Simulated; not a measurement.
# Is YTl in the Bh ordering a stable metal?

Question: is the lattice of YTl in the Bh ordering stable, and if so, what are its coupling constant and resistivity?

Main program and level: unnamed code; DFT LDA, scalar-relativistic, plane waves, PAW.

The structure was built from a prototype and need not be the compound's stable phase.

### Step 1. Set-up

It takes space group P-6m2 (No. 187, hexagonal). Conventional cell: a = 3.522 Å, b = 3.522 Å, c = 5.751 Å, α = 90.00°, β = 90.00°, γ = 120.00°. Nearest to Tl lie 6 Tl at 3.52 Å and 6 Y at 3.52 Å. Nearest to Y lie 6 Y at 3.52 Å and 6 Tl at 3.52 Å. Farther neighbours are not listed.

Coordinates:

```cif
data_structure
_symmetry_space_group_name_H-M 'P 1'
_symmetry_Int_Tables_number 1
_cell_length_a 3.5215
_cell_length_b 3.5215
_cell_length_c 5.7506
_cell_angle_alpha 90.000
_cell_angle_beta 90.000
_cell_angle_gamma 120.000
_cell_volume 61.76
loop_
_atom_site_label
_atom_site_type_symbol
_atom_site_fract_x
_atom_site_fract_y
_atom_site_fract_z
_atom_site_occupancy
Tl1 Tl 0.33333 0.66667 0.25000 1
Y2 Y 0.66667 0.33333 0.75000 1
```

### Step 2. Relaxing cell and atoms

The structure is brought to rest under this functional.

Contents of input.yaml:

```yaml
crystal:
  lattice:
    - [3.5215, 0.0, 0.0]
    - [-1.76075, 3.04971, 0.0]
    - [0.0, 0.0, 5.75061]
  atoms:
    - { symbol: Tl, position: [0.33333333, 0.66666667, 0.25] }
    - { symbol: "Y", position: [0.66666667, 0.33333333, 0.75] }
kpoints:
  mp_grid: { grid: [9, 9, 6] }
hamiltonian:
  xc: lda
scf:
  occupations: { method: gaussian, width: 0.1 }
output:
  forces: true
  stress: true
  eigenvalues: true
relax:
  adjacent_minimum: "off"
  f_tol: 0.005
  max_steps: 80
  cell: { stress_tol: 0.05 }
```

Command:

```bash
$ dft run input.yaml --threads 4 --pin off --max-ram 8192MiB --backend cpu --events-out ev --progress --plain --runs-dir out
```

Numbers of over 12 decimals in the logs are rounded to 6 here.

The program printed:

```text
Engine: dft, x86_64-unknown-linux-gnu
Pseudopotentials: kind: paw
Pseudopotential: Tl, paw, valence charge 13, recommended cutoff 420 eV (normal), Tl.paw
Pseudopotential: Y, paw, valence charge 11, recommended cutoff 420 eV (normal), Y.paw
Functional definition: SPW92
  exchange = slater_x
  correlation = pw_c
Crystal: 2 atoms, lattice volume = 61.759 Å³
Basis set: ecut = 420 eV, 1189 PW (Γ)
Bands: 16, of which v1, the nominal top of the filled ones, is band 12 counted from 1 (11 counted from 0)
Symmetry: 12 space group operations
Space group: P-6m2 (ITA 187), of the structure as read, at distance tolerance 4.0e-5 Å
k-points: 48 of 486 (time reversal used)
Non-local potential: Tl, projectors of the file, l = 0: 2, l = 1: 2, l = 2: 2, l = 3: 1
Non-local potential: Y, projectors of the file, l = 0: 3, l = 1: 2, l = 2: 2, l = 3: 1
PAW form: soft (Blöchl's): semilocal exchange-correlation on the pseudo side does not see the compensation charge
PAW frozen core: Tl, regenerated for the run's functional, and the local potential with it (the file was generated under x = pbe(κ = 0.804, μ = 0.219515), c = pbe(β = 0.066725))
PAW frozen core: Y, regenerated for the run's functional, and the local potential with it (the file was generated under x = pbe(κ = 0.804, μ = 0.219515), c = pbe(β = 0.066725))
PAW one-centre angular grid: Tl, 590 points (default); XC on 64 Gauss nodes
PAW one-centre angular grid: Y, 590 points (default); XC on 64 Gauss nodes
Initial density: superposition of atomic densities (neutral atoms: chi_scale 0, normalization atom), corrected by the library's trained network
Initial wavefunctions: pseudopotential atomic-orbital guess
Functional: x = slater, c = lda
SCF iter   1: F=—  HF=-14892.414819 eV  |F-HF|=—  |Δ(HF+E_count)|=         —  Δρ=5.27e-3  dr2=1.70e-2  ethr=1.77e-3  ⟨swp⟩=5.2  Hψ=3414  notcnv=0
preconditioner: auto → Kerker (q_TF=auto, 2.331 Å⁻¹)  [metal: Δε(μ)=0.011 eV  Ē_g=10.007 eV  σ=0.100 eV  W_gap=0.06  n_scr=10 (ndim 8)  ℏωp=18.9 eV  f_vac=0.000  D(μ)=2.99/eV (n_scr^D=22)]
SCF iter   2: F=—  HF=-14892.412064 eV  |F-HF|=—  |Δ(HF+E_count)|=   2.75e-3  Δρ=2.71e-3  dr2=4.96e-3  ethr=7.09e-5  ⟨swp⟩=1.6  Hψ=1237  notcnv=0
SCF iter   3: F=—  HF=-14892.411321 eV  |F-HF|=—  |Δ(HF+E_count)|=   7.43e-4  Δρ=4.29e-4  dr2=1.78e-4  ethr=2.07e-5  ⟨swp⟩=2.2  Hψ=1284  notcnv=0
SCF iter   4: F=—  HF=-14892.411305 eV  |F-HF|=—  |Δ(HF+E_count)|=   1.52e-5  Δρ=1.34e-4  dr2=1.53e-5  ethr=7.40e-7  ⟨swp⟩=1.1  Hψ=776  notcnv=0
SCF iter   5: F=—  HF=-14892.411301 eV  |F-HF|=—  |Δ(HF+E_count)|=   4.37e-6  Δρ=2.40e-5  dr2=3.93e-7  ethr=6.38e-8  ⟨swp⟩=2.1  Hψ=976  notcnv=0
SCF iter   6: F=-14892.411301 eV  HF=-14892.411301 eV  |F-HF|=2.47e-9  |Δ(HF+E_count)|=   9.83e-9  Δρ=4.45e-6  dr2=1.23e-8  ethr=4.17e-10  ⟨swp⟩=5.0  Hψ=3409  notcnv=0
SCF 1 converged in 6 iterations: F = -14892.411301 eV  dr2 = 1.23e-8
  greatest PAW one-centre occupation: 0.992 electrons in one spin orbital (limit 2), on the Y atom at site 1 (counted from 0), in its partial waves of l = 0
relax step   1: F+E_penalty+E_count = -14892.41130113 eV  Δ(F+E_penalty+E_count) = +0.000e0 eV  max|allowed force component| = 2.197e-17 eV/Å  Δτ_max = 0.0000 Å  P = -6.494 GPa  Ω = 61.759 Å³  (6 SCF iters, dr2 threshold 1.00e-7 eV, accepted)
Crystal: 2 atoms, lattice volume = 56.511 Å³
Basis set: ecut = 420 eV, 1087 PW (Γ)
Initial density: handed on by an earlier stage of this run
Initial wavefunctions: those handed on with the density
iter 1 solved again at ethr=3.07e-4 eV; its pass at ethr=3.10e-3 eV (dr2=7.37e-2 eV) is discarded
SCF iter   1: F=—  HF=-14892.645789 eV  |F-HF|=—  |Δ(HF+E_count)|=         —  Δρ=5.46e-3  dr2=7.35e-2  ethr=3.07e-4  ⟨swp⟩=1.0  Hψ=4990  notcnv=0
preconditioner: auto → Kerker (q_TF=auto, 2.365 Å⁻¹)  [metal: Δε(μ)=0.004 eV  Ē_g=14.090 eV  σ=0.100 eV  W_gap=0.02  n_scr=10 (ndim 8)  ℏωp=23.2 eV  f_vac=0.000  D(μ)=2.72/eV (n_scr^D=22)]
SCF iter   2: F=—  HF=-14892.633867 eV  |F-HF|=—  |Δ(HF+E_count)|=   1.19e-2  Δρ=2.95e-3  dr2=1.98e-2  ethr=3.06e-4  ⟨swp⟩=1.1  Hψ=771  notcnv=0
SCF iter   3: F=—  HF=-14892.629450 eV  |F-HF|=—  |Δ(HF+E_count)|=   4.42e-3  Δρ=7.03e-4  dr2=5.09e-4  ethr=8.24e-5  ⟨swp⟩=1.9  Hψ=892  notcnv=0
SCF iter   4: F=—  HF=-14892.629326 eV  |F-HF|=—  |Δ(HF+E_count)|=   1.24e-4  Δρ=1.67e-4  dr2=2.30e-5  ethr=2.12e-6  ⟨swp⟩=2.4  Hψ=1010  notcnv=0
SCF iter   5: F=—  HF=-14892.629317 eV  |F-HF|=—  |Δ(HF+E_count)|=   8.20e-6  Δρ=2.81e-5  dr2=4.16e-7  ethr=9.59e-8  ⟨swp⟩=2.8  Hψ=1201  notcnv=0
SCF iter   6: F=-14892.629317 eV  HF=-14892.629317 eV  |F-HF|=5.18e-9  |Δ(HF+E_count)|=   1.66e-8  Δρ=6.60e-6  dr2=2.51e-8  ethr=8.33e-10  ⟨swp⟩=5.1  Hψ=3234  notcnv=0
SCF 2 converged in 6 iterations: F = -14892.629317 eV  dr2 = 2.51e-8
relax step   2: F+E_penalty+E_count = -14892.62931730 eV  Δ(F+E_penalty+E_count) = -2.180e-1 eV  max|allowed force component| = 7.864e-17 eV/Å  Δτ_max = 0.0000 Å  P = -3.807 GPa  Ω = 56.511 Å³  energy of the carried Pulay correction = +6.367e-4 eV  (6 SCF iters, dr2 threshold 2.00e-7 eV, accepted)
Crystal: 2 atoms, lattice volume = 52.952 Å³
Basis set: ecut = 420 eV, 1037 PW (Γ)
iter 1 solved again at ethr=1.26e-4 eV; its pass at ethr=3.10e-3 eV (dr2=3.04e-2 eV) is discarded
SCF iter   1: F=—  HF=-14892.741046 eV  |F-HF|=—  |Δ(HF+E_count)|=         —  Δρ=4.64e-3  dr2=3.04e-2  ethr=1.26e-4  ⟨swp⟩=1.0  Hψ=5339  notcnv=0
preconditioner: auto → none  [metal: Δε(μ)=0.070 eV  Ē_g=14.288 eV  σ=0.100 eV  W_gap=0.38  n_scr=8 (ndim 8)  ℏωp=23.9 eV  f_vac=0.000  D(μ)=2.63/eV (n_scr^D=22)]
SCF iter   2: F=—  HF=-14892.738249 eV  |F-HF|=—  |Δ(HF+E_count)|=   2.80e-3  Δρ=3.41e-3  dr2=2.43e-2  ethr=1.26e-4  ⟨swp⟩=2.0  Hψ=1333  notcnv=0
SCF iter   3: F=—  HF=-14892.732779 eV  |F-HF|=—  |Δ(HF+E_count)|=   5.47e-3  Δρ=1.20e-3  dr2=7.16e-4  ethr=1.01e-4  ⟨swp⟩=1.6  Hψ=1010  notcnv=0
SCF iter   4: F=—  HF=-14892.732600 eV  |F-HF|=—  |Δ(HF+E_count)|=   1.79e-4  Δρ=2.96e-4  dr2=2.61e-5  ethr=2.98e-6  ⟨swp⟩=1.6  Hψ=1000  notcnv=0
SCF iter   5: F=—  HF=-14892.732595 eV  |F-HF|=—  |Δ(HF+E_count)|=   5.19e-6  Δρ=5.84e-5  dr2=9.32e-7  ethr=1.09e-7  ⟨swp⟩=2.0  Hψ=1286  notcnv=0
SCF iter   6: F=-14892.732595 eV  HF=-14892.732595 eV  |F-HF|=5.73e-9  |Δ(HF+E_count)|=   1.40e-8  Δρ=6.28e-6  dr2=1.73e-8  ethr=8.33e-10  ⟨swp⟩=5.2  Hψ=3464  notcnv=0
SCF 3 converged in 6 iterations: F = -14892.732595 eV  dr2 = 1.73e-8
relax step   3: F+E_penalty+E_count = -14892.73259503 eV  Δ(F+E_penalty+E_count) = -1.033e-1 eV  max|allowed force component| = 5.089e-17 eV/Å  Δτ_max = 0.0000 Å  P = -0.482 GPa  Ω = 52.952 Å³  energy of the carried Pulay correction = +1.130e-3 eV  (6 SCF iters, dr2 threshold 2.00e-7 eV, accepted)
[...]
relax step   4: F+E_penalty+E_count = -14892.76463009 eV  Δ(F+E_penalty+E_count) = -3.204e-2 eV  max|allowed force component| = 9.714e-17 eV/Å  Δτ_max = 0.0000 Å  P = +1.891 GPa  Ω = 51.577 Å³  energy of the carried Pulay correction = +1.341e-3 eV  (6 SCF iters, dr2 threshold 2.00e-7 eV, accepted)
[...]
relax step   5: F+E_penalty+E_count = -14892.78734609 eV  Δ(F+E_penalty+E_count) = -2.272e-2 eV  max|allowed force component| = 3.238e-17 eV/Å  Δτ_max = 0.0000 Å  P = +1.629 GPa  Ω = 52.376 Å³  energy of the carried Pulay correction = +1.230e-3 eV  (6 SCF iters, dr2 threshold 2.00e-7 eV, accepted)
[...]
relax step   6: F+E_penalty+E_count = -14892.79402596 eV  Δ(F+E_penalty+E_count) = -6.680e-3 eV  max|allowed force component| = 4.626e-17 eV/Å  Δτ_max = 0.0000 Å  P = -0.238 GPa  Ω = 54.005 Å³  energy of the carried Pulay correction = +9.973e-4 eV  (5 SCF iters, dr2 threshold 2.00e-7 eV, accepted)
[...]
relax step   7: F+E_penalty+E_count = -14892.79422472 eV  Δ(F+E_penalty+E_count) = -1.988e-4 eV  max|allowed force component| = 1.850e-17 eV/Å  Δτ_max = 0.0000 Å  P = -0.001 GPa  Ω = 53.829 Å³  energy of the carried Pulay correction = +1.022e-3 eV  (5 SCF iters, dr2 threshold 2.00e-7 eV, accepted)
Initial wavefunctions: pseudopotential atomic-orbital guess (no wavefunctions were taken with the density)
iter 1 solved again at ethr=9.81e-8 eV; its pass at ethr=3.10e-3 eV (dr2=2.35e-5 eV) is discarded
SCF iter   1: F=—  HF=-14892.793775 eV  |F-HF|=—  |Δ(HF+E_count)|=         —  Δρ=1.02e-4  dr2=8.14e-7  ethr=9.81e-8  ⟨swp⟩=3.0  Hψ=5766  notcnv=0
preconditioner: auto → none  [metal: Δε(μ)=0.032 eV  Ē_g=14.398 eV  σ=0.100 eV  W_gap=0.18  n_scr=8 (ndim 8)  ℏωp=23.7 eV  f_vac=0.000  D(μ)=2.25/eV (n_scr^D=22)]
SCF iter   2: F=—  HF=-14892.793775 eV  |F-HF|=—  |Δ(HF+E_count)|=   1.65e-7  Δρ=4.99e-5  dr2=1.86e-7  ethr=3.39e-9  ⟨swp⟩=2.0  Hψ=1127  notcnv=0
SCF iter   3: F=—  HF=-14892.793775 eV  |F-HF|=—  |Δ(HF+E_count)|=   1.50e-7  Δρ=9.00e-6  dr2=1.38e-7  ethr=7.74e-10  ⟨swp⟩=2.3  Hψ=1115  notcnv=0
SCF iter   4: F=—  HF=-14892.793775 eV  |F-HF|=—  |Δ(HF+E_count)|=   2.86e-8  Δρ=2.87e-6  dr2=3.78e-9  ethr=5.73e-10  ⟨swp⟩=2.0  Hψ=897  notcnv=0
SCF iter   5: F=—  HF=-14892.793775 eV  |F-HF|=—  |Δ(HF+E_count)|=  2.98e-10  Δρ=9.18e-7  dr2=9.58e-11  ethr=1.58e-11  ⟨swp⟩=2.0  Hψ=912  notcnv=0
SCF iter   6: F=-14892.793775 eV  HF=-14892.793775 eV  |F-HF|=1.09e-11  |Δ(HF+E_count)|=  4.55e-11  Δρ=1.15e-7  dr2=1.70e-12  ethr=1.00e-12  ⟨swp⟩=5.0  Hψ=3085  notcnv=0
SCF 8 converged in 6 iterations: F = -14892.793775 eV  dr2 = 1.70e-12
relax step   8: F+E_penalty+E_count = -14892.79377505 eV  Δ(F+E_penalty+E_count) = +4.497e-4 eV  max|allowed force component| = 3.701e-17 eV/Å  Δτ_max = 0.0000 Å  P = -0.010 GPa  Ω = 53.829 Å³  stress off target by 2.48e-2 GPa  SCF on the basis re-selected at this cell (its energy is not comparable with the rows above)  (6 SCF iters)
basis re-selected at this cell: Δ(F+E_penalty+E_count) = +4.497e-4 eV, ΔP = -0.008 GPa vs the last step (what re-selecting the basis moved, of the pressure what is left beyond the Pulay correction that the steps carried, after the strain that the cell walked since its last selection, with what the two solves' SCF thresholds leave and, on support functions, any second-order correction that the steps lacked; it is no measure of the basis error at this ecutwfc). The dense FFT grid was sized anew with the basis: this SCF ran on 25×25×36 points, the steps before it on 24×24×40, so part of this shift can come from that change (see relax.cell in the input reference). [rest of the remark cut]
SCF converged after 6 iterations
Free energy (F): -14892.793775 eV
Harris-Foulkes:  -14892.793775 eV  (|F-HF|=1.09e-11)
Internal energy: -14892.782509 eV  (E = F + TS)
E sigma→0 (E₀):  -14892.788142 eV
Entropy (-TS):   -0.011266 eV (-5.633 meV/atom)
Fermi energy:    11.351406 eV
--- Per-component energies (eV) ---
  E_band       = -82.059834
  E_kinetic    = 641.864728
  E_local      = -1413.646871  (includes V_loc(G=0)·N_el)
  E_nonlocal   = 374.556380
  E_hartree    = 495.675159
  E_xc         = -401.480403
  E_vxc        = -342.904995  (∫ρ·V_xc dr)
  E_paw        = -12593.499535  (= ΣΔE_a)
  E_vpaw       = -333.279434  (= ΣTr[D̂ρ^β])
  E_aug_tail   = 0.000034  (compensation charges beyond the density's cutoff)
  E_ewald      = -1996.440028
  E_core_change = 0.188025  (= ΣΔE_core)
  E_smearing   = -0.011266  (= −TS)
  E_closure    = -0.000000  (closes the sum)
  Σ components = -14892.793775   (vs F -14892.793775, Δ=0.00e0)
--- Forces (eV/Å), atoms counted from 1 ---
  atom   1  Tl    -0.00000000     0.00000000     0.00000000
  atom   2  Y      0.00000000    -0.00000000     0.00000000
  max |Σ_I F_I| component: 3.70e-17 eV/Å
--- Stress (GPa, compression-positive) ---
       -0.024778       0.000000       0.000000
        0.000000      -0.024778       0.000000
        0.000000       0.000000       0.020747
  P = ⅓ Tr σ = -0.0096 GPa (-0.096 kbar)
--- Band table (eV; the first three rows and the last of 48) ---
  k-point 0: bands = [... 8 lower, 0.0647, 2.3949, 10.0258, 11.2032, 12.7447, 12.7447, 14.8292, 14.8292]
  k-point 1: bands = [... 8 lower, 0.0669, 2.5963, 9.0237, 11.7535, 12.8278, 12.8278, 14.7473, 14.7473]
  k-point 2: bands = [... 8 lower, 0.0699, 3.0900, 7.6692, 12.1958, 13.0317, 13.0317, 14.5408, 14.5408]
  k-point 47: bands = [... 8 lower, 0.1007, 5.8815, 9.4875, 10.4117, 11.2970, 11.8061, 14.1443, 15.8696]
--- Relaxed structure (7 steps of the walk, 7 accepted, 1 SCFs on fresh bases) ---
  F+E_penalty+E_count = -14892.79377505 eV   max|allowed force component| = 3.701e-17 eV/Å   (the final SCF, on the basis selected at the relaxed cell)
  cell:  # Å, volume = 53.8289 Å³
    - [3.596149, 0, 0.0]
    - [-1.798075, 3.114357, 0.0]
    - [0.0, 0.0, 4.806285]
  atoms:
    - { symbol: Tl, position: [0.333333, 0.666667, 0.250000] }
    - { symbol: Y, position: [0.666667, 0.333333, 0.750000] }
```

Elapsed: 7.4 s, on 4 threads of Intel Xeon Platinum 8488C (Sapphire Rapids), shared host; peak memory 0.46 GiB.

Relaxation path:

| step | energy less that of the first step (eV) | largest force component (eV/Å) | pressure (GPa) | volume (Å³) |
| --- | --- | --- | --- | --- |
| 1 | 0.0000 | 0.0000 | -6.49 | 61.76 |
| 2 | -0.2180 | 0.0000 | -3.81 | 56.51 |
| 3 | -0.3213 | 0.0000 | -0.48 | 52.95 |
| 4 | -0.3533 | 0.0000 | 1.89 | 51.58 |
| 5 | -0.3760 | 0.0000 | 1.63 | 52.38 |
| 6 | -0.3827 | 0.0000 | -0.24 | 54.00 |
| 7 | -0.3829 | 0.0000 | 0.00 | 53.83 |
| 8* | -0.3825 | 0.0000 | -0.01 | 53.83 |

Relaxation steps marked * repeat the geometry before them on a plane-wave basis chosen anew for their cell, so energy and pressure can jump there.

Forces are held to the 12 operations that the run works with; a distortion that breaks them can't arise in this run.

| cell as run | before | after | change |
| --- | --- | --- | --- |
| a (Å) | 3.522 | 3.596 | +2.1 % |
| b (Å) | 3.522 | 3.596 | +2.1 % |
| c (Å) | 5.751 | 4.806 | -16.4 % |
| volume (Å³/atom) | 30.88 | 26.91 | -12.8 % |

Final coordinates:

```xyz
2
Lattice="3.5961 0.0000 0.0000 -1.7981 3.1144 0.0000 0.0000 0.0000 4.8063" Properties=species:S:1:pos:R:3 pbc="T T T"
Tl    0.0000    2.0762    1.2016
Y     1.7981    1.0381    3.6047
```

This step gave:

```yaml
pressure: -0.009603 GPa
volume_per_atom: 26.91 Å³
metallic_on_mesh: yes
gap_on_the_k_mesh: 0 eV
```

The largest force is now zero by symmetry and the largest stress component 0.025 GPa.

### Step 3. Relaxation

The cell moved far, so the relaxation is started again from the new cell to confirm it.

input.yaml, the sections that differ from step 2:

```yaml
crystal:
  lattice:
    - [3.5961494736, 0.0, 0.0]
    - [-1.7980747368, 3.1143567999, 0.0]
    - [0.0, 0.0, 4.8062847451]
  atoms:
    - { symbol: Tl, position: [0.3333333333, 0.6666666667, 0.25] }
    - { symbol: "Y", position: [0.6666666667, 0.3333333333, 0.75] }
output:
  forces: true
  stress: true
  eigenvalues: true
  write_density: true
  write_potential: true
  elf: true
  volumetric_format: npy
# kpoints, hamiltonian, scf, relax: as in step 2
```

The program printed:

```text
[the first part of the log is left out]
  E_xc         = -401.480404
  E_vxc        = -342.904997  (∫ρ·V_xc dr)
  E_paw        = -12593.499522  (= ΣΔE_a)
  E_vpaw       = -333.279361  (= ΣTr[D̂ρ^β])
  E_aug_tail   = 0.000034  (compensation charges beyond the density's cutoff)
  E_ewald      = -1996.440028
  E_core_change = 0.188025  (= ΣΔE_core)
  E_smearing   = -0.011266  (= −TS)
  E_closure    = -0.000000  (closes the sum)
  Σ components = -14892.793775   (vs F -14892.793775, Δ=0.00e0)
[...]
--- Stress (GPa, compression-positive) ---
       -0.024789       0.000000       0.000000
        0.000000      -0.024789       0.000000
        0.000000       0.000000       0.020743
  P = ⅓ Tr σ = -0.0096 GPa (-0.096 kbar)
--- Band table (eV; the first three rows and the last of 48) ---
[...]
--- Relaxed structure (1 steps of the walk, 1 accepted, 1 SCFs on fresh bases) ---
[...]
cell:  # Å, volume = 53.8289 Å³
    - [3.596149, 0.0, 0.0]
    - [-1.798075, 3.114357, 0.0]
    - [0.0, 0.0, 4.8062847451]
  atoms:
    - { symbol: Tl, position: [0.333333, 0.666667, 0.25] }
    - { symbol: Y, position: [0.666667, 0.333333, 0.75] }
```

It took 1.9 s on 4 threads; peak memory 0.46 GiB.

Little changed from the start: no atom moved by 0.005 Å and no cell edge by 0.1 %.

Numbers from this step:

```
pressure : -0.009611 GPa
```

Electrostatic potential energy in the ac plane at fractional y = 0.333, with atoms of Y within 0.2 Å of it. With pseudopotentials it is smooth inside the atoms' cores, unlike the true potential.

Ten even steps from '0' (-48 eV) to '9' (14 eV), each cell a mean:
```
99999987666789
99999875333468
89999862100247
89999751000036
89998741000036
89999852000147
99999874222468
99999987655688
99999998888899
99999999999999
99999999999999
98889999999999
88888999999999
88888999999999
98888999999999
99999999999999
99999999999999
99999999888999
```
Columns run along a (3.6 Å; values clipped at the 3rd and 97th percentile), rows up along c (4.8 Å). Atoms in or near the plane, at fractional coordinates: Y at (0.67, 0.75).

ELF in the ac plane at fractional y = 0.333, with atoms of Y within 0.2 Å of it. It is the smooth field of the valence electrons, not physical close to the nuclei.

Ten even steps from '_' (0.08) to '@' (0.84), each cell a mean:
```
..--==--::____::==**++--..__
__::--::..__::##@@@@@@%%++..
__..::..__..**@@@@@@@@@@%%--
____..____--%%@@%%++##@@@@++
____..____--%%@@%%++**@@@@**
____....__::##@@@@%%@@@@%%==
__..--::____==%%@@@@@@@@**::
..--==--..__..--**####==::__
::--====--..______....______
----==----::..____________::
------------::....____..::::
------------::::......::::::
----------::::::::::::::::::
----------::::::::::::::::::
----------::::::::::::::::::
------------::..........::::
------------..__________..::
--======--::______________..
```
Columns run along a (3.6 Å), rows up along c (4.8 Å). Atoms in or near the plane, at fractional coordinates: Y at (0.67, 0.75).

Valence density in the ac plane at fractional y = 0.333, with atoms of Y within 0.2 Å of it. It is the smooth field of the valence electrons, not physical close to the nuclei.

Ten even steps from '_' (0.1 e/Å³) to '@' (3.6 e/Å³), each cell a mean:
```
________________......______
______________::==++==::..__
____________..++##@@%%**--..
____________::##@@@@@@%%==..
____________::##@@@@@@%%==..
____________::++%%@@@@##--..
____________..--++**++--..__
______________....::::..____
____________________________
____________________________
____________________________
____________________________
__......____________________
__......____________________
____..______________________
____________________________
____________________________
____________________________
```
Columns run along a (3.6 Å), rows up along c (4.8 Å). Atoms in or near the plane, at fractional coordinates: Y at (0.67, 0.75).

The largest force is now zero by symmetry and the largest stress component 0.025 GPa.

(Part 1 of 3 ends here.)

[Logs are printed without paths, hosts, clocks, repeated set-up lines and the standing remarks that a program may print on its own settings, such as how far it seeks lower states.]

[Hosts, paths, dates, database ids (printed as entryN), source tags and the programs' standing remarks are cut or masked in the printed files.]
